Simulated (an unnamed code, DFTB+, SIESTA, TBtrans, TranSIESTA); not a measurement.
# H2 in line between two Al chains (relaxed at zero bias, lead layers held): electron transport

Which level of theory is enough for the transmission of H2 in line between two Al chains (relaxed at zero bias, lead layers held)? The current runs along the third cell vector; the first and last atoms are layers of the leads.

Program: SIESTA 5.4.2, the unnamed code, TranSIESTA 5.4.2, TBtrans 5.4.2 and DFTB+ 25.1. Level of theory: PBE, numerical atomic orbitals (DZP), PseudoDojo norm-conserving files converted to PSML; other levels are named step by step, in the first sound run; inputs show where later runs differ. Results are calculated unless marked as measured.

**1. The starting structure**

The cell holds 14 atoms: 12 Al and 2 H. Cell: a = 9.000 Å, b = 9.000 Å, c = 30.064 Å, α = 90.0°, β = 90.0°, γ = 90.0°. Regions: left electrode layer, 4 atoms (4 Al); scattering region, 6 atoms (4 Al and 2 H); right electrode layer, 4 atoms (4 Al). Vacuum lies along a and b. The structure's axis is c.

**2. Relaxation with the leads held**

Contact distances set the coupling to the leads, so they are relaxed before any transport step; the lead layers are held so that they stay copies of the electrode cell.

Contents of RELAX.fdf:

```
SystemLabel RELAX
NumberOfAtoms 14
NumberOfSpecies 2
%block ChemicalSpeciesLabel
  1 13 Al
  2 1 H
%endblock ChemicalSpeciesLabel
LatticeConstant 1.0 Ang
%block LatticeVectors
  9.000000 0.000000 0.000000
  0.000000 9.000000 0.000000
  0.000000 0.000000 30.063800
%endblock LatticeVectors
AtomicCoordinatesFormat Ang
%block AtomicCoordinatesAndAtomicSpecies
  4.500000 4.500000 1.200000 1
  4.500000 4.500000 3.600000 1
  4.500000 4.500000 6.000000 1
  4.500000 4.500000 8.400000 1
  4.500000 4.500000 10.800000 1
  4.500000 4.500000 13.200000 1
  4.500000 4.500000 14.606900 2
  4.500000 4.500000 15.456900 2
  4.500000 4.500000 16.863800 1
  4.500000 4.500000 19.263800 1
  4.500000 4.500000 21.663800 1
  4.500000 4.500000 24.063800 1
  4.500000 4.500000 26.463800 1
  4.500000 4.500000 28.863800 1
%endblock AtomicCoordinatesAndAtomicSpecies
XC.Functional GGA
XC.Authors PBE
PAO.BasisSize DZP
PAO.EnergyShift 0.01 Ry
PAO.SplitNorm 0.15
Mesh.Cutoff 250 Ry
ElectronicTemperature 800 K
Spin non-polarized
MaxSCFIterations 100
SCF.MustConverge false
SCF.DM.Tolerance 0.0002
SCF.H.Tolerance 0.002 eV
SCF.Mixer.Method Pulay
SCF.Mixer.Weight 0.1
SCF.Mixer.History 10
WriteMullikenPop 1
%block kgrid.MonkhorstPack
  1 0 0 0.0
  0 1 0 0.0
  0 0 3 0.0
%endblock kgrid.MonkhorstPack
MD.TypeOfRun Broyden
MD.Steps 40
MD.MaxForceTol 0.05 eV/Ang
MD.MaxDispl 0.15 Ang
Geometry.Must.Converge false
WriteForces true
WriteMDXmol true
%block Geometry.Constraints
  atom [1 -- 4]
  atom [11 -- 14]
%endblock Geometry.Constraints
```

Launch:

```
> OMP_NUM_THREADS=1 mpirun -n 2 siesta RELAX.fdf > relax.out
```

Numbers of over 12 decimals in the logs are rounded to 6 here.

Output:

```text
[set-up: chosen lines alone; mixer, timer, moment and ruler lines and repeats of a warning are left out throughout]
                           *  WELCOME TO SIESTA  *
reinit: Reading from file RELAX.fdf
reinit: System Label: RELAX
%block PAO.Basis                 # Define Basis set
# WARNING: This information might be incomplete!
Al                    2                    # Species label, number of l-shells
 n=3   0   2                         # n, l, Nzeta
   6.130      4.449
   1.000      1.000
 n=3   1   2 P   1                   # n, l, Nzeta, Polarization, NzetaPol
   7.969      5.883
   1.000      1.000
H                     1                    # Species label, number of l-shells
 n=1   0   2 P   1                   # n, l, Nzeta, Polarization, NzetaPol
   5.233      3.529
   1.000      1.000
%endblock PAO.Basis
siesta: System type = chain
initatomlists: Number of atoms, orbitals, and projectors:     14   166   226
redata: Spin configuration                          = none
redata: Mesh Cutoff                                 =   250.0000 Ry
redata: Max. number of SCF Iter                     =      100
Total number of electrons:    38.000000
siesta: k-grid: Number of k-points = 2
  [ 1 -- 4 ]
  [ 11 -- 14 ]
                        Begin Broyden opt. move =      0
Attempting to read DM from file... Failed...
InitMesh: MESH = 90 x 90 x 288 = 2332800
InitMesh: Mesh cutoff (required, used) =   250.000   253.629 Ry
[...]
iscf     Eharris(eV)        E_KS(eV)     FreeEng(eV)     dDmax    Ef(eV) dHmax(eV)
   scf:    1     -750.150943     -756.371827     -756.631160  1.625892 -3.896991  3.798104
   scf:    2     -719.149778     -747.292957     -747.579698  0.194152 -3.865720 13.800204
   scf:    3     -760.458169     -758.018811     -758.309329  0.098892 -3.877288  4.805622
   scf:    4     -758.080604     -758.064989     -758.357717  0.023603 -3.863828  4.501152
   scf:    5     -758.714593     -758.445904     -758.741062  0.088330 -3.815275  2.336494
   scf:    6     -758.635140     -758.617544     -758.912930  0.048269 -3.784590  0.142097
   scf:    7     -758.622877     -758.622694     -758.918379  0.005107 -3.785686  0.177832
   scf:    8     -758.625110     -758.626352     -758.921194  0.003527 -3.784912  0.129200
   scf:    9     -758.622648     -758.626666     -758.921736  0.005339 -3.789706  0.144650
   scf:   10     -758.602916     -758.621557     -758.915745  0.007754 -3.799519  0.299880
   scf:   11     -758.627865     -758.625085     -758.919644  0.001983 -3.800829  0.211238
   scf:   12     -758.624070     -758.627235     -758.922629  0.005234 -3.802826  0.066783
[... 93 or more further cycles, with the geometry moves between them ...]
   scf:   12     -760.097872     -760.097830     -760.381350  0.000046 -3.842058  0.001021
SCF Convergence by DM+H criterion
max |DM_out - DM_in|         :     0.0000459396
max |H_out - H_in|      (eV) :     0.0010208561
SCF cycle converged after 12 iterations
[...]
siesta: E_KS(eV) =             -760.0978
[...]
Max    0.106937    constrained
[...]
Begin Broyden opt. move =      7
[...]
InitMesh: MESH = 90 x 90 x 288 = 2332800
InitMesh: Mesh cutoff (required, used) =   250.000   253.629 Ry
[...]
iscf     Eharris(eV)        E_KS(eV)     FreeEng(eV)     dDmax    Ef(eV) dHmax(eV)
   scf:    1     -759.963189     -760.043126     -760.328451  0.006536 -3.842462  0.665039
   scf:    2     -608.431413     -710.100272     -710.458599  0.285580 -3.698320 21.384551
   scf:    3     -762.948847     -760.088471     -760.369545  0.276308 -3.843626  0.331538
   scf:    4     -760.100370     -760.098873     -760.381747  0.003057 -3.843195  0.083984
   scf:    5     -760.098376     -760.098845     -760.382081  0.000618 -3.843212  0.037500
   scf:    6     -760.098761     -760.098836     -760.382115  0.000231 -3.843209  0.028265
   scf:    7     -760.098088     -760.098509     -760.382015  0.000624 -3.843150  0.030288
   scf:    8     -760.099136     -760.098862     -760.382148  0.000284 -3.843128  0.008676
   scf:    9     -760.099077     -760.098980     -760.382155  0.000157 -3.843096  0.004697
   scf:   10     -760.098835     -760.098911     -760.382156  0.000084 -3.842918  0.003261
   scf:   11     -760.098963     -760.098937     -760.382158  0.000020 -3.842904  0.001412
SCF Convergence by DM+H criterion
max |DM_out - DM_in|         :     0.0000200246
max |H_out - H_in|      (eV) :     0.0014120857
SCF cycle converged after 11 iterations
[...]
siesta: E_KS(eV) =             -760.0989
[...]
Max    0.049024    constrained
[...]
outcoor: Relaxed atomic coordinates (Ang):
[...]
siesta: Final energy (eV):
siesta:  Band Struct. =    -268.880002
siesta:       Kinetic =     275.896919
siesta:       Hartree =     495.160255
siesta:         Edftu =       0.000000
siesta:       Eso     =       0.000000
siesta:    Ext. field =       0.000000
siesta:         Exch. =    -303.038554
siesta:         Corr. =     -39.530097
siesta:     Bulk bias =       0.000000
siesta:   Exch.-corr. =    -342.568651
siesta:  Ion-electron =   -1198.506471
siesta:       Ion-ion =       9.919011
siesta:       Ekinion =       0.000000
siesta: D3 dispersion =       0.000000
siesta:         Total =    -760.098937
siesta:         Fermi =      -3.842904
siesta: Atomic forces (eV/Ang):
siesta:      1    0.000000   -0.000000   -0.013392
siesta:      2   -0.000000    0.000000   -0.111224
siesta:      3   -0.000000   -0.000000    0.020005
siesta:      4    0.000000    0.000000   -1.336209
siesta:      5   -0.000000   -0.000000    0.025040
siesta:      6   -0.000000    0.000000    0.011412
siesta:      7    0.000000    0.000000   -0.048964
siesta:      8    0.000000   -0.000000    0.049024
siesta:      9   -0.000000   -0.000000   -0.011398
siesta:     10   -0.000000   -0.000000   -0.025004
siesta:     11   -0.000000    0.000000    1.336126
siesta:     12    0.000000   -0.000000   -0.020008
siesta:     13    0.000000   -0.000000    0.111211
siesta:     14   -0.000000   -0.000000    0.013376
siesta: ----------------------------------------
siesta:    Tot   -0.000000   -0.000000   -0.000005
[...]
WARNING: BASIS_ENTHALPY and BASIS_HARRIS_ENTHALPY files are deprecated. They will be removed in future releases.
[...]
Mulliken Atomic Populations:
Atom #   charge [q] valence [e]  Species
     1    -0.003153    3.003153  Al
     2     0.003478    2.996522  Al
     3     0.018233    2.981767  Al
     4    -0.026829    3.026829  Al
     5    -0.080934    3.080934  Al
     6     0.055959    2.944041  Al
     7     0.033241    0.966759  H
     8     0.033241    0.966759  H
     9     0.055963    2.944037  Al
    10    -0.080931    3.080931  Al
    11    -0.026830    3.026830  Al
    12     0.018233    2.981767  Al
    13     0.003479    2.996521  Al
    14    -0.003152    3.003152  Al
--------------------
 Total     0.000000
[...]
Job completed
Job completed
```

Step by step:

| step | energy less that of the first step (eV) |
| --- | --- |
| 1 | 0.0000 |
| 2 | -0.7767 |
| 3 | -1.0730 |
| 4 | -1.3701 |
| 5 | -1.4683 |
| 6 | -1.4677 |
| 7 | -1.4697 |

The atoms that moved most (Å):

| atom | dx | dy | dz | length |
| --- | --- | --- | --- | --- |
| Al6 | 0.000 | 0.000 | -0.287 | 0.287 |
| Al9 | 0.000 | 0.000 | 0.287 | 0.287 |
| Al5 | 0.000 | 0.000 | -0.149 | 0.149 |
| Al10 | 0.000 | 0.000 | 0.149 | 0.149 |
| H7 | 0.000 | 0.000 | -0.144 | 0.144 |
| H8 | 0.000 | 0.000 | 0.144 | 0.144 |

Numbers from this step:

| Property | Result |
| --- | --- |
| free energy | -760.3822 eV |
| Fermi energy | -3.843 eV |
| orbitals | 166 |
| largest force component on a free atom | 0.04902 eV/Å |
| geometry steps | 8 |

The path lists 7 of the run's 8 geometries; the energy of the last one is missing from the table. From the first geometry to the last the energy changes by -1.47 eV.

**3. The same cell by plane waves**

This step: PBE, plane waves with PAW; transmission by layers (unnamed code).

Plane waves have no basis tied to the atoms, so this run checks the orbital bases from outside. It uses PAW potentials and a periodic cell whose end atoms stand for the leads. Level: PBE, plane waves with PAW; transmission by layers.

Contents of input.yaml:

```yaml
crystal:
  lattice:
    - [9.0, 0.0, 0.0]
    - [0.0, 9.0, 0.0]
    - [0.0, 0.0, 30.0638]
  atoms:
    - { symbol: Al, position: [0.5000000001, 0.5000000001, 0.0399151139] }
    - { symbol: Al, position: [0.5000000001, 0.5000000001, 0.1197453416] }
    - { symbol: Al, position: [0.5000000001, 0.5000000001, 0.1995755693] }
    - { symbol: Al, position: [0.5000000001, 0.5000000001, 0.2794057971] }
    - { symbol: Al, position: [0.5000000001, 0.5000000001, 0.3542692022] }
    - { symbol: Al, position: [0.5000000001, 0.5000000001, 0.4295359424] }
    - { symbol: H, position: [0.5000000001, 0.5000000001, 0.4810733248] }
    - { symbol: H, position: [0.5000000001, 0.5000000001, 0.5189262953] }
    - { symbol: Al, position: [0.5000000001, 0.5000000001, 0.5704637844] }
    - { symbol: Al, position: [0.5000000001, 0.5000000001, 0.6457306186] }
    - { symbol: Al, position: [0.5000000001, 0.5000000001, 0.7205942031] }
    - { symbol: Al, position: [0.5000000001, 0.5000000001, 0.8004244309] }
    - { symbol: Al, position: [0.5000000001, 0.5000000001, 0.8802546586] }
    - { symbol: Al, position: [0.5000000001, 0.5000000001, 0.9600848863] }
kpoints:
  mp_grid: { grid: [1, 1, 3] }
hamiltonian:
  xc: pbe
scf:
  occupations: { method: fermi_dirac, width: 0.05 }
output:
  transmission:
    leads: [[0, 1]]
    e_range: [-2.0, 2.0]
    de: 0.05
    kmesh: [1, 1]
    reduced_basis: true
  write_potential: true
  write_density: true
  volumetric_format: npy
```

Launch:

```
> dft run input.yaml --threads 2 --pin off --max-ram 4096MiB --backend cpu --events-out ev --progress --plain --runs-dir out
```

Output:

```text
Warning: the atoms were moved onto the symmetric positions of the space group found under crystal.symmetry.tolerance 1.0e-5 (fractional; no operation is sought that the atoms, as they stand in a round, miss by more than twice it, and no atom is moved by as much as it), and the run uses the moved positions. Before a round's move an operation carried an atom to 7.85e-6 Å from where it should land, the largest such dist [...]
Engine: dft, x86_64-unknown-linux-gnu
Pseudopotentials: kind: paw
Pseudopotential: Al, paw, valence charge 3, recommended cutoff 420 eV (normal), Al.paw
Pseudopotential: H, paw, valence charge 1, recommended cutoff 420 eV (normal), H.paw
Functional definition: PBE
  parameter kappa = 0.804
  parameter beta = 0.066725
  exchange = pbe_x(kappa = kappa, mu = beta*pi^2/3)
  correlation = pbe_c(beta = beta)
Crystal: 14 atoms, lattice volume = 2435.168 Å³
Basis set: ecut = 420 eV, 47609 PW (Γ)
Bands: 33, of which v1, the nominal top of the filled ones, is band 19 counted from 1 (18 counted from 0)
Symmetry: 16 space group operations
Space group: P4/mmm (ITA 123), of the structure as read, at distance tolerance 1.3e-4 Å
k-points: 2 of 3
Non-local potential: Al, projectors of the file, l = 0: 2, l = 1: 2, l = 2: 1
Non-local potential: H, projectors of the file, l = 0: 2, l = 1: 1
PAW form: soft (Blöchl's): semilocal exchange-correlation on the pseudo side does not see the compensation charge
PAW one-centre angular grid: Al, 110 points (default); XC on 64 Gauss nodes
PAW one-centre angular grid: H, 110 points (default); XC on 64 Gauss nodes
Initial density: superposition of atomic densities (neutral atoms: chi_scale 0, normalization atom), corrected by the library's trained network
Initial wavefunctions: pseudopotential atomic-orbital guess
Functional: x = pbe(κ = 0.804, μ = 0.219515), c = pbe(β = 0.066725)
SCF iter   1: F=—  HF=-6457.013080 eV  |F-HF|=—  |Δ(HF+E_count)|=         —  Δρ=2.93e-3  dr2=1.44e0  ethr=1.77e-3  ⟨swp⟩=16.5  Hψ=416  notcnv=0
preconditioner: auto → LDOS  [insulator: Δε(μ)=0.263 eV  Ē_g=4.278 eV  σ=0.050 eV  W_gap=0.87  n_scr=92 (ndim 8)  ℏωp=4.5 eV  f_vac=0.598  D(μ)=8.90/eV (n_scr^D=18)  ε∞_Penn≈2.1  β→1.0]
SCF iter   2: F=—  HF=-6456.966201 eV  |F-HF|=—  |Δ(HF+E_count)|=   4.69e-2  Δρ=2.17e-3  dr2=1.36e0  ethr=1.77e-3  ⟨swp⟩=3.5  Hψ=141  notcnv=0  defer=2
SCF iter   3: F=—  HF=-6456.881328 eV  |F-HF|=—  |Δ(HF+E_count)|=   8.49e-2  Δρ=4.23e-4  dr2=2.91e-2  ethr=1.77e-3  ⟨swp⟩=3.0  Hψ=86  notcnv=0  defer=1
SCF iter   4: F=—  HF=-6456.883578 eV  |F-HF|=—  |Δ(HF+E_count)|=   2.25e-3  Δρ=2.45e-4  dr2=1.68e-2  ethr=7.66e-5  ⟨swp⟩=2.0  Hψ=102  notcnv=0  defer=4
SCF iter   5: F=—  HF=-6456.882840 eV  |F-HF|=—  |Δ(HF+E_count)|=   7.38e-4  Δρ=7.90e-5  dr2=4.11e-4  ethr=4.42e-5  ⟨swp⟩=1.0  Hψ=62  notcnv=0  defer=4
SCF iter   6: F=—  HF=-6456.882920 eV  |F-HF|=—  |Δ(HF+E_count)|=   8.06e-5  Δρ=2.70e-5  dr2=4.97e-5  ethr=1.08e-6  ⟨swp⟩=3.0  Hψ=112  notcnv=0  defer=4
SCF iter   7: F=—  HF=-6456.883001 eV  |F-HF|=—  |Δ(HF+E_count)|=   8.02e-5  Δρ=1.15e-5  dr2=1.37e-5  ethr=1.31e-7  ⟨swp⟩=2.0  Hψ=104  notcnv=0  defer=4
SCF iter   8: F=—  HF=-6456.883001 eV  |F-HF|=—  |Δ(HF+E_count)|=   5.37e-7  Δρ=5.63e-6  dr2=4.82e-6  ethr=3.60e-8  ⟨swp⟩=3.0  Hψ=95  notcnv=0  defer=4
SCF iter   9: F=—  HF=-6456.883001 eV  |F-HF|=—  |Δ(HF+E_count)|=   1.58e-7  Δρ=2.16e-6  dr2=3.27e-7  ethr=1.27e-8  ⟨swp⟩=1.0  Hψ=62  notcnv=0  defer=4
SCF iter  10: F=-6456.883001 eV  HF=-6456.883001 eV  |F-HF|=1.23e-8  |Δ(HF+E_count)|=   3.04e-8  Δρ=8.36e-7  dr2=3.33e-8  ethr=2.63e-10  ⟨swp⟩=14.0  Hψ=218  notcnv=0
SCF 1 converged in 10 iterations: F = -6456.883001 eV  dr2 = 3.33e-8
  greatest PAW one-centre occupation: 0.517 electrons in one spin orbital (limit 2), on the Al atom at site 8 (counted from 0), in its partial waves of l = 0
transmission: 38 of 228 steps passed
transmission: 76 of 228 steps passed
[...]
transmission: 228 of 228 steps passed
WARN: The output density's exchange-correlation potential varies sharply where the density is thin. Do not read a vacuum level from v_tot or v_xc, or from such a field of the output density. On a cell that repeats whose density bears no net charge and no dipole along the vacuum's axis use v_es (v_loc + v_h of the components); under efield.dipole_correction with no amplitude use v_es + v_field, which holds any externa [...]
SCF converged after 10 iterations
Free energy (F): -6456.883001 eV
Harris-Foulkes:  -6456.883001 eV  (|F-HF|=1.23e-8)
Internal energy: -6456.743554 eV  (E = F + TS)
E sigma→0 (E₀):  -6456.813278 eV
Entropy (-TS):   -0.139447 eV (-9.961 meV/atom)
Fermi energy:    -3.079250 eV
--- Per-component energies (eV) ---
  E_band       = -240.210736
  E_kinetic    = 263.766222
  E_local      = -1243.687367  (includes V_loc(G=0)·N_el)
  E_nonlocal   = 141.133150
  E_hartree    = 486.236318
  E_xc         = -462.219412
  E_vxc        = -325.803912  (∫ρ·V_xc dr)
  E_paw        = -5612.039440  (= ΣΔE_a)
  E_vpaw       = -48.086696  (= ΣTr[D̂ρ^β])
  E_aug_tail   = -0.002488  (compensation charges beyond the density's cutoff)
  E_ewald      = -29.930538
  E_smearing   = -0.139447  (= −TS)
  E_closure    = -0.000000  (closes the sum)
  Σ components = -6456.883001   (vs F -6456.883001, Δ=0.00e0)
--- Band table (eV) ---
  k-point 0: bands = [... 15 lower, -3.3406, -3.3406, -3.2150, -3.2150, -2.9369, -2.9369, -2.6534, -2.6534, ... 10 higher]
  k-point 1: bands = [... 15 lower, -3.3625, -3.3625, -3.1766, -3.1766, -2.9866, -2.9866, -2.5936, -2.5936, ... 10 higher]
--- Transmission ---
  basis      : 717 plane waves across, 38 finite elements along
  points     : 1, standing for a mesh of 1 x 1
  energies   : 81 from -2.000000 to 2.000000 eV about the Fermi level, 0.050000 eV apart; the leads are filled to 0.000000 eV, and channels, transmission and decay are at 0.000000 eV
  crystal 0  : Al1, at the sites [0, 1], period 2.4000 Å, over 19.20 Å; its Hamiltonian steps by up to 64.3 meV: too much for a lead, lay more layers or, if its atoms are ordered, name the step of that order
    offset         : up to 0.0000 Å between an atom of the period and one for which it stands
    channels       : 2.000000e0 a spin
    conductance    : none, the energies end too early or step too widely for 300 K: set another output.transmission.e_range or a lower de, or, where they end at an eighth of basis.ecutwfc, a higher one
  junction   : crystal 0 to crystal 0, 0.70 to 28.36 Å
    transmission   : 3.720321e-1 a spin
    error estimate : 1.113295e-5 a spin from the reduction of the transverse basis, at the most 9.036636e-5 at -0.350000 eV
    conductance    : none, the energies end too early or step too widely for 300 K: set another output.transmission.e_range or a lower de, or, where they end at an eighth of basis.ecutwfc, a higher one
```

Wall time 3.7 min (2 threads); peak memory 1.8 GiB; 5.3 min of CPU time.

This step gave:

```yaml
free_energy: -6456.8830 eV
transmission_at_the_fermi_level: 0.3720
```

One spin. Transmission against energy, zero at the Fermi level:

```csv
energy (eV),transmission
-2.000,0.997
-1.800,0.991
-1.600,0.983
-1.400,0.959
-1.200,0.221
-1.000,0
-0.800,0
-0.600,0
-0.400,0
-0.200,0.271
-0.100,0.426
0.000,0.372
0.200,0.208
0.400,0.182
0.600,0.215
0.800,0.271
1.000,0.432
1.200,0.853
1.400,1.14
1.600,1.33
1.800,1.40
2.000,1.36
```

One spin. Table of open channels of the lead by energy, zero at the Fermi level:

energy (eV), open channels of the lead and a bar:
```
    -2.00       1.00 ##########
    -1.85       1.00 ##########
    -1.70       1.00 ##########
    -1.60       1.00 ##########
    -1.45       1.00 ##########
    -1.30       1.00 ##########
    -1.15       0.00 
    -1.05       0.00 
    -0.90       0.00 
    -0.75       0.00 
    -0.60       0.00 
    -0.50       0.00 
    -0.35       2.00 ####################
    -0.20       2.00 ####################
    -0.05       2.00 ####################
     0.00       2.00 ####################
     0.05       2.00 ####################
     0.20       2.00 ####################
     0.35       2.00 ####################
     0.50       2.00 ####################
     0.60       2.00 ####################
     0.75       2.00 ####################
     0.90       2.00 ####################
     1.05       3.00 ##############################
     1.15       3.00 ##############################
     1.30       3.00 ##############################
     1.45       3.00 ##############################
     1.60       3.00 ##############################
     1.70       3.00 ##############################
     1.85       3.00 ##############################
     2.00       3.00 ##############################
```

The transmission at the Fermi level is 0.372.

The transmission at the Fermi level comes to 0.372.

(Part 1 of 6 ends here.)

[Logs are printed without paths, hosts, clocks, repeated set-up lines and the standing remarks that a program may print on its own settings, such as how far it seeks lower states.]

[Hosts, paths, dates, database ids (printed as entryN), source tags and the programs' standing remarks are cut or masked in the printed files.]

[The hand estimate by Mott's formula is printed only where it lies within 25 % of the full integral.]
